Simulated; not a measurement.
# Conducting share of the surface zone and resistance-area product for tunnelling through hypothetical NaMg₂BCl₂O₃ along the (001) normal

An insulating film a few atomic layers thick passes current by tunnelling. Its resistance depends on the slowest decay in the gap and on how many parallel momenta share that slow decay. The second factor also tells which electrode states matter: if only a small spot of the surface zone conducts, electrode states outside it hardly count. We derive both factors and work them out for a film of NaMg₂BCl₂O₃.

## From the decay constant to the conductance

Let k be the momentum parallel to the film and κ(k) the smallest decay constant of the wave function at the chosen energy. For a parabolic band with its edge at E_c,

E = E_c + ħ²k²/(2m_parallel) − ħ²κ²/(2m_normal)

Solving for κ² gives

κ² = 2m_normal(E_c − E)/ħ² + (m_normal/m_parallel) k²

The coefficient of k² is a mass ratio, equal to 1 in vacuum. Near mid-gap both band edges shape the branch, but around a smooth minimum at k = 0 the expansion keeps its form:

κ²(k) = κ₀² + c₁k₁² + c₂k₂²

The first approximation is to stop at second order. The coefficients are then stiffnesses, to be read from the computed branch.

Let G be the conductance belonging to one surface cell of area A, and G₀ = 2e²/h. The Landauer formula sums the transmission over parallel momenta. The second approximation sets each transmission to exp(−2κd), with unit prefactor:

G/A = G₀ ∫ d²k/(2π)² exp[−2κ(k)d]

The third extends the integral from the zone to the whole plane, which is safe when the conducting spot is much smaller than the zone. With ρ² = c₁k₁² + c₂k₂², the area element d²k becomes 2πρ dρ/√(c₁c₂), so

G/A = G₀/(2π√(c₁c₂)) ∫₀^∞ ρ dρ exp[−2d√(κ₀² + ρ²)]

Taking κ = √(κ₀² + ρ²) as the variable, we have ρ dρ = κ dκ, and integration by parts gives

∫_κ₀^∞ κ exp(−2κd) dκ = [κ₀/(2d) + 1/(4d²)] exp(−2κ₀d)

= (κ₀/2d)[1 + 1/(2κ₀d)] exp(−2κ₀d)

The conductance per area is therefore a product of three factors:

G/A = G₀ n_ch T₀

T₀ = exp(−2κ₀d)

n_ch = κ₀[1 + 1/(2κ₀d)]/(4πd√(c₁c₂))

Here n_ch is the number of effective channels per area. The zone has the area (2π)²/A, so the average of exp[−2(κ − κ₀)d] over it is

f = n_ch A

This is the share of the zone that conducts. For equal stiffnesses c and small k, κ ≈ κ₀ + ck²/(2κ₀). The weight is then exp(−cdk²/κ₀), which falls to 1/e at the radius

k_spot = √(κ₀/(cd))

The area of the spot shrinks as 1/d when the film thickens.

## The film

The compound is hypothetical: Mg replaces Zn and Na replaces K in the KZn₂BCl₂O₃ structure of space group R32. The structure was relaxed but not tested for stability, and it serves here as a test of the model. The decay constants were computed with the r2SCAN density functional, on an 8 × 8 mesh of the surface zone.

| quantity | symbol | value | unit | origin |
| --- | --- | --- | --- | --- |
| energy above the valence edge | E | 2.520 | eV | computed [1] |
| decay constant at zero parallel momentum | κ_0 | 0.4679 | 1/Å | computed [1] |
| step of the mesh along the first reciprocal vector | q_1 | 0.1857 | 1/Å | computed [1] |
| decay constant one step along it | κ_1 | 0.5079 | 1/Å | computed [1] |
| step along the second reciprocal vector | q_2 | 0.1857 | 1/Å | computed [1] |
| decay constant one step along it | κ_2 | 0.5079 | 1/Å | computed [1] |
| area of the surface cell | A | 20.65 | Å² | computed [1] |
| film thickness | d | 15 | Å | chosen condition |

[1] Computed: unnamed code, r2SCAN DFT, plane waves, PAW files; complex bands by layer matching along the plane's normal.

Constants: G_0 = 7.7481×10⁻⁵ S.

The two mesh directions are not perpendicular, as k₁ and k₂ in the derivation are. This does no harm, because the threefold axis along the normal makes the quadratic term the same in every direction.

**Stiffness.** One mesh step from the centre gives

c₁ = (κ₁² − κ₀²)/q₁² = (0.5079² − 0.4679²)/0.1857² = 1.13

The second direction has the same data, so c₂ = 1.13. The decay grows with parallel momentum slightly faster than in vacuum at equal κ₀.

**Effective channels.** With d = 15 Å,

n_ch = 0.4679 × [1 + 1/(2 × 0.4679 × 15)]/(4π × 15 × √(1.13 × 1.13)) = 0.002353 Å⁻²

**Share of the zone.**

f = 0.002353 Å⁻² × 20.65 Å² = 0.0486

About one twentieth of the zone carries the current. A barrier with the same κ₀ but c = 1 would have

f_vac = 0.0486 × √(1.13 × 1.13) = 0.0549

**Transmission at the centre.**

T₀ = exp(−2 × 0.4679 × 15) = 8.01×10⁻⁷

**Conductance per area.** Since 1 Å⁻² = 10²⁰ m⁻²,

G/A = 7.7481×10⁻⁵ S × 0.002353 × 10²⁰ m⁻² × 8.01×10⁻⁷ = 1.46×10⁷ S/m²

**Resistance-area product.** With 1 m² = 10¹² µm²,

RA = 10¹²/(1.46×10⁷) = 68500 Ω µm²

## How far the resistance can be trusted

The share and the resistance differ greatly in reliability. The functional makes the gap too small, and with it κ₀. If κ₀ were too low by a tenth, a plausible rough size for a wide-gap insulator, the exponent 2κ₀d ≈ 14 would grow by about 1.4 and the true resistance would be about four times larger. At fixed stiffness the share would change by only about a tenth.

The result also contains no electrodes. Every parallel momentum is fed with unit weight, whereas real electrodes select by symmetry and by their Fermi surfaces. A metal without suitable states near the zone centre would give a much higher resistance. The value of RA is thus a scale for the barrier, not a prediction for a device.

## The sum over the computed map

The quadratic form can be avoided by summing the computed decay constants directly. Each of the 64 mesh points receives the weight exp[−2(κ − κ₀)d], and points with equal κ are grouped.

The slowest values on the 8 × 8 mesh of the surface zone, with the number of points that hold each (computed: unnamed code, r2SCAN DFT, plane waves, PAW files; complex bands by layer matching along the plane's normal):

| κ (1/Å) | points | points × exp[−2(κ − κ₀)d] |
| --- | --- | --- |
| 0.4679 | 1 | 1.000 |
| 0.5079 | 6 | 1.807 |
| 0.5850 | 6 | 0.1788 |
| 0.6012 | 6 | 0.1100 |
| 0.6426 | 6 | 0.03177 |
| 0.6587 | 3 | 0.009800 |
| 0.6755 | 12 | 0.02368 |
| 0.6911 | 12 | 0.01483 |
| 0.7051 | 6 | 0.004872 |
| all others | 6 | 0.003566 |

Adding the last column and dividing by 64 gives f_ref = 0.0498.

| quantity | this estimate | held against | unit | estimate less reference |
| --- | --- | --- | --- | --- |
| share of the zone that conducts; reference: sum over the computed map | 0.0486 | 0.0498 (a) | – | −0.0012 (−2.4 %) |
| conductance per area | 1.46×10⁷ | 1.50×10⁷ (a) | S/m² | −4.0×10⁵ (−2.7 %) |

(a) Full calculation, as in [1].

The reference is a calculation at the same level, not a measurement. The two rows are one test, since both conductances use the same T₀, A and G₀; their percentages differ only by rounding.

Much of the agreement is built in. The centre and its six neighbours, which fixed κ₀ and c, supply nearly nine tenths of the reference sum. What is tested is the rest of the map and the replacement of a sum by an integral.

The remaining miss can be traced by evaluating the quadratic model on the same mesh. The next twelve points lie at k² = 3q₁² and 4q₁², where the model gives κ ≈ 0.58 and 0.61 1/Å. Their weights add up to about 0.29, as they do in the map. The other 45 points contribute about 0.09 in the map but only about 0.01 in the model. There the computed decay constant no longer follows the quadratic growth and lies below the model's. The difference, about 0.08 in a sum of about 3.2, has the sign and size of the whole miss.

The mesh spacing is not the cause, although k_spot, roughly 0.17 1/Å, is smaller than one step: the model summed over the mesh agrees with its own integral to better than one per cent.

Wall times in the study that this comes from, which may hold more runs than are used here (r2SCAN, NaMg2BCl2O3, 9 atoms, k-mesh 6×6×6, cutoff 500 eV), all on 2 threads of AMD EPYC 9R45 (Zen 5), shared host:

| run | wall time |
| --- | --- |
| cell relaxation | 40 s |
| SCF and transmission | 15 s |
